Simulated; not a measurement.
**I(V) of Os(0001) / 5.5 Å vacuum / Re(0001)**

Wanted: I(V), the biased transmission and the potential profile of Os(0001) / 5.5 Å vacuum / Re(0001).

Program: an electronic-structure code. Level of theory: plane-wave DFT, LDA, PAW files; density and current solved under bias between two reservoirs (Landauer), atoms on ideal sites; PAW set soft_1. Results are calculated unless marked as measured.

## Step 1: The starting structure

The cell holds 23 atoms: 12 Os and 11 Re. Its edges and angles: a = 2.734 Å, b = 2.734 Å, c = 65.987 Å, α = 90.0°, β = 90.0°, γ = 120.0°. It derives from Os and Re. Regions: left lead, 12 atoms (12 Os); right lead, 11 atoms (11 Re). Vacuum lies along c.

## Step 2: Current against voltage

The density is solved on a 8×8 mesh with one point along the slab's normal, since vacuum closes the cell; the transmission takes a finer 18×18 mesh, because tunnelling weighs small parts of the zone. The current is taken at 300 K, and the energy step of 0.036 eV resolves that Fermi function; the density is filled with the wider smearing of 0.1 eV, which the coarser mesh needs. The outer part of each lead acts as a reservoir. Both signs of the bias are run because the two electrodes differ.

The input, input.yaml:

```yaml
crystal:
  lattice:
    - [2.7341, 0.0, 0.0]
    - [-1.36705, 2.3678000565, 0.0]
    - [0.0, 0.0, 65.9868437133]
  atoms:
    - { symbol: Os, position: [0.3333333333, 0.6666666667, 0.1060817522] }
    - { symbol: Os, position: [0.6666666667, 0.3333333333, 0.1388132768] }
    - { symbol: Os, position: [0.3333333333, 0.6666666667, 0.1715448014] }
    - { symbol: Os, position: [0.6666666667, 0.3333333333, 0.204276326] }
    - { symbol: Os, position: [0.3333333333, 0.6666666667, 0.2370078507] }
    - { symbol: Os, position: [0.6666666667, 0.3333333333, 0.2697393753] }
    - { symbol: Os, position: [0.3333333333, 0.6666666667, 0.3024708999] }
    - { symbol: Os, position: [0.6666666667, 0.3333333333, 0.3352024245] }
    - { symbol: Os, position: [0.3333333333, 0.6666666667, 0.3679339492] }
    - { symbol: Os, position: [0.6666666667, 0.3333333333, 0.4006654738] }
    - { symbol: Os, position: [0.3333333333, 0.6666666667, 0.4333969984] }
    - { symbol: Os, position: [0.6666666667, 0.3333333333, 0.466128523] }
    - { symbol: Re, position: [0.6666666667, 0.3333333333, 0.5494784712] }
    - { symbol: Re, position: [0.3333333333, 0.6666666667, 0.5839224488] }
    - { symbol: Re, position: [0.6666666667, 0.3333333333, 0.6183664265] }
    - { symbol: Re, position: [0.3333333333, 0.6666666667, 0.6528104042] }
    - { symbol: Re, position: [0.6666666667, 0.3333333333, 0.6872543818] }
    - { symbol: Re, position: [0.3333333333, 0.6666666667, 0.7216983595] }
    - { symbol: Re, position: [0.6666666667, 0.3333333333, 0.7561423372] }
    - { symbol: Re, position: [0.3333333333, 0.6666666667, 0.7905863148] }
    - { symbol: Re, position: [0.6666666667, 0.3333333333, 0.8250302925] }
    - { symbol: Re, position: [0.3333333333, 0.6666666667, 0.8594742702] }
    - { symbol: Re, position: [0.6666666667, 0.3333333333, 0.8939182478] }
kpoints:
  mp_grid: { grid: [8, 8, 1] }
hamiltonian:
  xc: lda
  pseudopotentials: { kind: paw, paw: { folder: soft_1 }, xc_functional: pbe }
scf:
  occupations: { method: fermi_dirac, width: 0.1 }
  max_iter: 80
output:
  current_voltage:
    leads: [[5, 7], [16, 18]]
    bias: [0.3, -0.3, 0.6, -0.6]
    kmesh: [18, 18]
    de: 0.036
    electrode_ends: [11, 12]
  write_potential: true
  write_density: true
  volumetric_format: npy
  elf: true
```

Started as:

```
$ dft run input.yaml --threads 4 --pin off --max-ram 15360MiB --backend cpu --events-out ev --progress --plain --runs-dir out
```

Numbers of over 12 decimals in the logs are rounded to 6 here.

The program printed:

```text
Engine: dft, aarch64-unknown-linux-gnu
Pseudopotentials: kind: paw
Pseudopotential: Os, paw, valence charge 16, recommended cutoff 420 eV (normal), soft_1/Os.paw
Pseudopotential: Re, paw, valence charge 15, recommended cutoff 420 eV (normal), soft_1/Re.paw
Functional definition: SPW92
  exchange = slater_x
  correlation = pw_c
Crystal: 23 atoms, lattice volume = 427.186 Å³
Basis set: ecut = 420 eV, 8387 PW (Γ)
Bands: 215, of which v1, the nominal top of the filled ones, is band 179 counted from 1 (178 counted from 0)
Symmetry: 6 space group operations
Space group: P3m1 (ITA 156), of the structure as read, at distance tolerance 7.5e-5 Å
k-points: 10 of 64 (time reversal used)
Non-local potential: Os, projectors of the file, l = 0: 3, l = 1: 2, l = 2: 2, l = 3: 1
Non-local potential: Re, projectors of the file, l = 0: 3, l = 1: 2, l = 2: 2, l = 3: 1
PAW form: soft (Blöchl's): semilocal exchange-correlation on the pseudo side does not see the compensation charge
PAW frozen core: Os, regenerated for the run's functional, and the local potential with it (the file was generated under x = pbe(κ = 0.804, μ = 0.219515), c = pbe(β = 0.066725))
PAW frozen core: Re, regenerated for the run's functional, and the local potential with it (the file was generated under x = pbe(κ = 0.804, μ = 0.219515), c = pbe(β = 0.066725))
PAW one-centre angular grid: Os, 590 points (default); XC on 64 Gauss nodes
PAW one-centre angular grid: Re, 590 points (default); XC on 64 Gauss nodes
Initial wavefunctions: pseudopotential atomic-orbital guess
Functional: x = slater, c = lda
SCF iter   1: F=—  HF=-250129.864863 eV  |F-HF|=—  |Δ(HF+E_count)|=         —  Δρ=5.92e-2  dr2=7.57e2  ethr=3.10e-3  ⟨swp⟩=7.4  Hψ=8546  notcnv=0  defer=3
preconditioner: auto → LDOS  [metal: Δε(μ)=0.030 eV  Ē_g=5.958 eV  σ=0.100 eV  W_gap=0.07  n_scr=54 (ndim 8)  ℏωp=23.6 eV  f_vac=0.193  D(μ)=17.97/eV (n_scr^D=146)  β→1.0]
SCF iter   2: F=—  HF=-250125.876390 eV  |F-HF|=—  |Δ(HF+E_count)|=    3.99e0  Δρ=3.97e-2  dr2=3.20e1  ethr=3.10e-3  ⟨swp⟩=3.2  Hψ=5430  notcnv=0  defer=56
SCF iter   3: F=—  HF=-250123.385603 eV  |F-HF|=—  |Δ(HF+E_count)|=    2.49e0  Δρ=1.17e-2  dr2=5.48e0  ethr=3.10e-3  ⟨swp⟩=3.0  Hψ=4559  notcnv=0  defer=48
SCF iter   4: F=—  HF=-250123.032597 eV  |F-HF|=—  |Δ(HF+E_count)|=   3.53e-1  Δρ=2.84e-3  dr2=1.79e-1  ethr=1.53e-3  ⟨swp⟩=2.9  Hψ=3625  notcnv=0  defer=46
SCF iter   5: F=—  HF=-250123.009254 eV  |F-HF|=—  |Δ(HF+E_count)|=   2.33e-2  Δρ=1.08e-3  dr2=4.38e-2  ethr=5.02e-5  ⟨swp⟩=2.9  Hψ=3825  notcnv=0  defer=46
SCF iter   6: F=—  HF=-250123.008497 eV  |F-HF|=—  |Δ(HF+E_count)|=   7.57e-4  Δρ=5.12e-4  dr2=3.74e-3  ethr=1.23e-5  ⟨swp⟩=2.0  Hψ=2873  notcnv=0  defer=46
SCF iter   7: F=—  HF=-250123.008193 eV  |F-HF|=—  |Δ(HF+E_count)|=   3.04e-4  Δρ=1.93e-4  dr2=2.13e-3  ethr=1.05e-6  ⟨swp⟩=2.8  Hψ=3417  notcnv=0  defer=46
SCF iter   8: F=—  HF=-250123.008136 eV  |F-HF|=—  |Δ(HF+E_count)|=   5.77e-5  Δρ=8.09e-5  dr2=3.04e-4  ethr=5.97e-7  ⟨swp⟩=2.0  Hψ=2777  notcnv=0  defer=46
SCF iter   9: F=—  HF=-250123.008133 eV  |F-HF|=—  |Δ(HF+E_count)|=   3.04e-6  Δρ=3.68e-5  dr2=2.47e-5  ethr=8.51e-8  ⟨swp⟩=2.0  Hψ=3003  notcnv=0  defer=46
SCF iter  10: F=—  HF=-250123.008588 eV  |F-HF|=—  |Δ(HF+E_count)|=   4.55e-4  Δρ=1.37e-5  dr2=5.20e-6  ethr=6.92e-9  ⟨swp⟩=3.0  Hψ=4089  notcnv=0  defer=46
SCF iter  11: F=—  HF=-250123.008588 eV  |F-HF|=—  |Δ(HF+E_count)|=   1.95e-7  Δρ=5.48e-6  dr2=2.25e-7  ethr=1.46e-9  ⟨swp⟩=2.0  Hψ=3008  notcnv=0  defer=46
SCF iter  12: F=-250123.008588 eV  HF=-250123.008588 eV  |F-HF|=1.09e-8  |Δ(HF+E_count)|=   7.98e-8  Δρ=1.80e-6  dr2=2.72e-8  ethr=2.80e-11  ⟨swp⟩=10.5  Hψ=6059  notcnv=0
SCF 1 converged in 12 iterations: F = -250123.008588 eV  dr2 = 2.72e-8
[...]
bias +0 V, iteration  1: dr2 1.96e-1 eV, mean Fermi level 17.8586 eV
bias +0 V, iteration  2: dr2 5.41e-3 eV, mean Fermi level 17.8596 eV
bias +0 V, iteration  3: dr2 1.09e-3 eV, mean Fermi level 17.8607 eV
bias +0 V, iteration  4: dr2 1.15e-4 eV, mean Fermi level 17.8610 eV
bias +0 V, iteration  5: dr2 9.32e-6 eV, mean Fermi level 17.8611 eV
bias +0 V, iteration  6: dr2 7.52e-7 eV, mean Fermi level 17.8612 eV
bias +0 V, iteration  7: dr2 6.87e-8 eV, mean Fermi level 17.8612 eV
bias +0.3 V, iteration  1: dr2 1.50e2 eV, mean Fermi level 17.8802 eV
bias +0.3 V, iteration  2: dr2 3.18e1 eV, mean Fermi level 17.8669 eV
bias +0.3 V, iteration  3: dr2 3.82e-1 eV, mean Fermi level 17.8581 eV
bias +0.3 V, iteration  4: dr2 1.17e-3 eV, mean Fermi level 17.8573 eV
bias +0.3 V, iteration  5: dr2 2.01e-5 eV, mean Fermi level 17.8574 eV
bias +0.3 V, iteration  6: dr2 6.11e-6 eV, mean Fermi level 17.8573 eV
bias +0.3 V, iteration  7: dr2 1.39e-6 eV, mean Fermi level 17.8573 eV
[...]
bias -0.6 V, iteration  4: dr2 7.20e-5 eV, mean Fermi level 17.8679 eV
bias -0.6 V, iteration  5: dr2 5.69e-5 eV, mean Fermi level 17.8678 eV
bias -0.6 V, iteration  6: dr2 3.63e-6 eV, mean Fermi level 17.8678 eV
bias -0.6 V, iteration  7: dr2 2.93e-7 eV, mean Fermi level 17.8678 eV
bias -0.6 V, iteration  8: dr2 3.52e-8 eV, mean Fermi level 17.8678 eV
transmission: 163 of 1628 steps passed
transmission: 326 of 1628 steps passed
[...]
transmission: 1628 of 1628 steps passed
WARN: The output density's exchange-correlation potential varies sharply where the density is thin. Do not read a vacuum level from v_tot or v_xc, or from such a field of the output density. On a cell that repeats whose density bears no net charge and no dipole along the vacuum's axis use v_es (v_loc + v_h of the components); under efield.dipole_correction with no amplitude use v_es + v_field, which holds any externa [...]
SCF converged after 12 iterations
Free energy (F): -250123.008588 eV
Harris-Foulkes:  -250123.008588 eV  (|F-HF|=1.09e-8)
Internal energy: -250122.401008 eV  (E = F + TS)
E sigma→0 (E₀):  -250122.704798 eV
Entropy (-TS):   -0.607580 eV (-26.417 meV/atom)
Fermi energy:    17.852629 eV
--- Per-component energies (eV) ---
  E_band       = -4127.386226
  E_kinetic    = 11652.970600
  E_local      = -550521.496102  (includes V_loc(G=0)·N_el)
  E_nonlocal   = 3381.905464
  E_hartree    = 271145.611924
  E_xc         = -6680.206915
  E_vxc        = -6141.917719  (∫ρ·V_xc dr)
  E_paw        = -198295.856163  (= ΣΔE_a)
  E_vpaw       = -4790.072209  (= ΣTr[D̂ρ^β])
  E_aug_tail   = 0.005654  (compensation charges beyond the density's cutoff)
  E_ewald      = 219186.799787
  E_core_change = 7.864745  (= ΣΔE_core)
  E_smearing   = -0.607580  (= −TS)
  E_closure    = -0.000000  (closes the sum)
  Σ components = -250123.008588   (vs F -250123.008588, Δ=0.00e0)
--- Band table (eV; the first three rows and the last of 10) ---
  k-point 0: bands = [... 175 lower, 16.7168, 16.7168, 16.7368, 16.7878, 16.7878, 16.8379, 16.8379, 16.9589, ... 32 higher]
  k-point 1: bands = [... 175 lower, 16.6295, 16.6514, 16.7659, 16.7682, 16.7743, 16.8194, 16.8753, 16.9278, ... 32 higher]
  k-point 2: bands = [... 175 lower, 17.1681, 17.2016, 17.3629, 17.4117, 17.4585, 17.5321, 17.5801, 17.6005, ... 32 higher]
  k-point 9: bands = [... 175 lower, 17.9106, 18.2478, 18.6003, 18.7857, 18.8133, 18.8349, 19.2068, 19.2568, ... 32 higher]
--- Current–voltage curve ---
  leads      : [5, 7] from 7.00 to 30.76 and [16, 18] from 36.26 to 58.99 Å, reservoirs outside 22.12 and 44.52
  electrodes : end at 30.76 and 36.26 Å
  density    : 245 bands, filled at a thermal energy of 1.000e-1 eV; current at 300 K
  bias (V)   current (A)   every other point   every other energy   edges, levels   drop (V)   electrons moved   misfit (meV)   iterations
        +0      0.0000e0            0.0000e0             0.0000e0        0.0000e0     +0.000            0.00e0          111.7   7
      +0.3     5.5923e-7           7.1594e-7            5.5916e-7      3.1954e-10     +0.287           3.52e-3          103.7   9
      -0.3    -4.0752e-7          -3.9251e-7           -4.0861e-7       1.3042e-9     -0.292          -3.65e-3          115.0   6
      +0.6     1.4899e-6           1.4089e-6            1.5010e-6       2.2843e-8     +0.557           4.71e-3           78.5   8
      -0.6    -9.7756e-7          -7.2309e-7           -9.7819e-7       3.8773e-9     -0.583          -6.64e-3          118.3   8
  At 0 V the conductance is 2.0737e-6 S, 3.2031e13 S/m².
```

Run time: 9.5 min. Hardware: 4 threads of Arm Neoverse V2, shared host; peak memory 2.9 GiB; 31 min of CPU time.

In the SCF lines HF is the Harris–Foulkes energy and dr2 the Hartree energy of the density residual, in eV; the loop may stop once dr2 is under the threshold and the program's other checks hold. Hψ counts applications of the Hamiltonian.

Numbers from this step:

```
free energy                               : -250123.0086 eV
energy at zero smearing                   : -250122.7048 eV
Fermi energy                              : 17.85 eV
conductance at 0 V                        : 3.20e13 S/m²
conductance at 0 V per cell               : 0.02676 G₀
current at 0.3 V                          : 5.59e-7 A
voltage drop at 0.3 V                     : 0.2874 V
current at -0.3 V                         : -4.08e-7 A
voltage drop at -0.3 V                    : -0.2918 V
current at 0.6 V                          : 1.49e-6 A
voltage drop at 0.6 V                     : 0.5566 V
current at -0.6 V                         : -9.78e-7 A
voltage drop at -0.6 V                    : -0.5833 V
cell area                                 : 6.474 Å²
I/V at the lowest positive bias, per cell : 0.02406 G₀
```

Cell area 6.474 Å². The current through one cell, I by bias:

```
bias (V)  current through one cell, I (μA)
  -0.600                            -0.978
  -0.300                            -0.408
   0.000                                 0
   0.300                             0.559
   0.600                              1.49
```

Curves for up to five of the biases; the window between the two Fermi levels is ±V/2. The transmission per spin, zone mean by energy, zero at the mean Fermi level; read off at these points:

```
energy (eV)     0 V   0.3 V  -0.3 V   0.6 V  -0.6 V
     -0.576       -       -       -  0.0143  0.0615
     -0.504       -       -       -  0.0433  0.0582
     -0.468       -       -       -  0.0533  0.0447
     -0.396       -  0.0189  0.0377  0.0277  0.0242
     -0.360       -  0.0178  0.0345  0.0250  0.0251
     -0.288  0.0156  0.0171  0.0306  0.0314  0.0376
     -0.216  0.0174  0.0168  0.0225  0.0363  0.0295
     -0.180  0.0171  0.0189  0.0250  0.0304  0.0288
     -0.144  0.0191  0.0211  0.0141  0.0379  0.0221
     -0.108  0.0181  0.0419  0.0136  0.0354  0.0164
     -0.072  0.0181  0.0211  0.0191  0.0306  0.0170
      0.000  0.0275  0.0292  0.0159  0.0250  0.0101
      0.072  0.0205  0.0236  0.0147  0.0324  0.0169
      0.108  0.0174  0.0237  0.0156  0.0489  0.0187
      0.144  0.0190  0.0224  0.0256  0.0386  0.0165
      0.180  0.0184  0.0301  0.0188  0.0347  0.0210
      0.216  0.0180  0.0270  0.0162  0.0286  0.0162
      0.288  0.0168  0.0202  0.0169  0.0197  0.0478
      0.360       -  0.0166  0.0172  0.0177  0.0175
      0.396       -  0.0154  0.0173  0.0172  0.0165
      0.468       -       -       -  0.0274  0.0187
      0.504       -       -       -  0.0275  0.0172
      0.576       -       -       -  0.0165  0.0171
```

The open channels of the leads at 0 V, zone mean by energy, zero at the Fermi level:

```
energy (eV)  channels left  channels right
     -0.288           1.23            1.34
     -0.252           1.23            1.34
     -0.216           1.23             1.5
     -0.180           1.23            1.46
     -0.144           1.23            1.41
     -0.108           1.21            1.33
     -0.072           1.36            1.28
     -0.036           1.25            1.35
      0.000           1.23            1.37
      0.036           1.23            1.35
      0.072           1.23            1.31
      0.108           1.26            1.35
      0.144           1.21            1.44
      0.180           1.21            1.37
      0.216           1.21            1.39
      0.252           1.21            1.39
      0.288           1.21            1.41
```

The Hartree potential energy less that at 0 V, planar mean by z:

```
z (Å)  0.3 V (eV)  -0.3 V (eV)  0.6 V (eV)  -0.6 V (eV)
  0.0    -0.00465      0.00466    -0.00831      0.00909
  2.5      0.0679      -0.0669       0.137       -0.135
  5.0       0.135       -0.135       0.272       -0.269
  7.5       0.146       -0.148       0.294       -0.294
 10.0       0.146       -0.148       0.294       -0.295
 12.5       0.145       -0.147       0.292       -0.293
 15.0       0.144       -0.146       0.290       -0.291
 17.5       0.143       -0.145       0.286       -0.289
 20.0       0.142       -0.144       0.279       -0.286
 22.5       0.141       -0.143       0.272       -0.286
 25.0       0.140       -0.143       0.263       -0.285
 27.5       0.140       -0.143       0.248       -0.285
 30.0       0.140       -0.142       0.244       -0.283
 32.5       0.106      -0.0998       0.160       -0.201
 35.0      -0.115        0.124      -0.169        0.220
 37.5      -0.140        0.144      -0.257        0.287
 40.0      -0.142        0.146      -0.260        0.292
 42.5      -0.145        0.148      -0.279        0.297
 45.0      -0.149        0.149      -0.293        0.300
 47.5      -0.150        0.150      -0.298        0.302
 50.0      -0.152        0.151      -0.303        0.305
 52.5      -0.154        0.152      -0.306        0.306
 55.0      -0.154        0.153      -0.306        0.307
 57.5      -0.154        0.153      -0.306        0.307
 60.0      -0.154        0.153      -0.307        0.307
 62.5      -0.105        0.105      -0.210        0.210
 65.0     -0.0332       0.0330     -0.0657       0.0660
```

Electrostatic potential energy in the ca plane at fractional y = 0.333, with atoms of Os and Re within 0.2 Å of it. With pseudopotentials it is smooth inside the atoms' cores, unlike the true potential.

Values in eV, 5 rows by 16 columns, each cell a mean:
```
-13 -29  14  13   4 -38   8  23  23  19 -23 -19  15  13   6 -37
-30 -49  13  17  -6 -58  -1  22  23  17 -42 -37  17  18  -3 -57
-12 -28  14  11   4 -36   9  23  23  19 -22 -18  15  11   6 -35
 13  10  10  -7  15   9  19  23  23  21  11  12   8  -5  16   8
 13  10  10  -6  15   9  19  23  23  21  12  12   8  -5  16   8
```
Columns run along c (16.0 Å, from fractional 0.39 to 0.63 of the cell; values clipped at the 3rd and 97th percentile), rows up along a (2.7 Å). Atoms in or near the plane, at fractional coordinates: Os at (0.40, 0.67), Os at (0.47, 0.67), Re at (0.55, 0.67), Re at (0.62, 0.67).

ELF in the ca plane at fractional y = 0.333, with atoms of Os and Re within 0.2 Å of it. It is the smooth field of the valence electrons, not physical close to the nuclei.

Ten even steps from '0' (0.01) to '9' (0.70), each cell a mean:
```
45776454434545776322100011225886454333544798
47878444444447878421100001139999555445546999
47768544444447768521000001149879556545646979
47887444434557888421100001138999555444545999
44665454444545665322100012224775454344443576
44444444554344444443100013444443443464344444
44444434564344455543100013555544543565345444
44444444554444444432100012344443443454344344
```
Columns run along c (16.0 Å, from fractional 0.39 to 0.63 of the cell), rows up along a (2.7 Å). Atoms in or near the plane, at fractional coordinates: Os at (0.40, 0.67), Os at (0.47, 0.67), Re at (0.55, 0.67), Re at (0.62, 0.67).

Valence density in the ca plane at fractional y = 0.333, with atoms of Os and Re within 0.2 Å of it. It is the smooth field of the valence electrons, not physical close to the nuclei.

Values in e/Å³, 5 rows by 16 columns, each cell a mean:
```
2.1 3.4 0.5 0.5 1.0 4.2 0.6 0.0 0.0 0.1 2.6 2.4 0.4 0.5 0.8 3.9
3.8 6.0 0.5 0.3 1.6 7.5 1.1 0.0 0.0 0.1 4.6 4.1 0.4 0.4 1.3 6.5
2.0 3.3 0.5 0.5 0.9 4.1 0.6 0.0 0.0 0.1 2.5 2.3 0.4 0.5 0.7 3.7
0.5 0.6 0.6 1.3 0.4 0.7 0.2 0.0 0.0 0.1 0.5 0.5 0.6 1.2 0.4 0.7
0.5 0.6 0.6 1.2 0.4 0.6 0.2 0.0 0.0 0.1 0.5 0.5 0.6 1.1 0.4 0.6
```
Columns run along c (16.0 Å, from fractional 0.39 to 0.63 of the cell), rows up along a (2.7 Å). Atoms in or near the plane, at fractional coordinates: Os at (0.40, 0.67), Os at (0.47, 0.67), Re at (0.55, 0.67), Re at (0.62, 0.67).

The biased cycles converged, and the potential of a lead differs from one period to the next by at most 118 meV, more than the few hundredths of an eV wanted.

By hand: at 0.6 V the transmission averages 0.0321 per spin between −V/2 and V/2, so I ≈ G0 T V = 7.748×10⁻⁵ S × 0.0321 × 0.6 V = 1.5e-6 A, against 1.5e-6 A from the program's sum.

## Step 3: Differences of the sweep

This step: plane-wave DFT, LDA, PAW files; density and current solved under bias between two reservoirs (Landauer), differences of the sweep; PAW set soft_1.

dI/dV by differences against bias:

```
bias (V)  dI/dV by differences (G0 a cell)
  -0.450                            0.0245
  -0.150                            0.0175
   0.150                            0.0241
   0.450                            0.0400
```

Rectification, by row:

```
|V| (V)  I(+V) / |I(-V)|
    0.3            1.372
    0.6            1.524
```

## Step 4: Results

* conductance at 0 V: 3.2e13 S/m²
* current density at -0.6 V: -1.51e13 A/m²
* current density at -0.3 V: -6.29e12 A/m²
* current density at 0.3 V: 8.64e12 A/m²
* current density at 0.6 V: 2.30e13 A/m²
* voltage drop at 0.6 V: 0.557 V

The junction passes 2.3e13 A/m² at 0.6 V and has a conductance of 3.2e13 S/m² at 0 V. With 0.027 G0 per surface cell the junction is in the tunnelling regime. 92.8 % of the bias falls between the cuts in the two leads at 0.6 V, the rest at the reservoirs. From 0.3 to 0.6 V in size, I/V changes by a factor of 1.3 on the positive branch (superlinear) and 1.2 on the negative one (superlinear). At ±0.6 V the current is 1.5 times larger when the lower lead has the higher Fermi level, and the half mesh gives the same sense (1.9). The leads' potential fails to repeat by up to 118 meV, more than the few hundredths of an eV wanted. On every other k-point the current differs by up to 28 % (at 0.3 V), so the mesh isn't converged. Spin-orbit coupling is left out, which matters for Os and Re. Re(0001) is compressed by 0.97 % in plane to fit Os(0001), at its own atomic volume.

[Logs are printed without paths, hosts, clocks, repeated set-up lines and the standing remarks that a program may print on its own settings, such as how far it seeks lower states.]

[Hosts, paths, dates, database ids (printed as entryN), source tags and the programs' standing remarks are cut or masked in the printed files.]
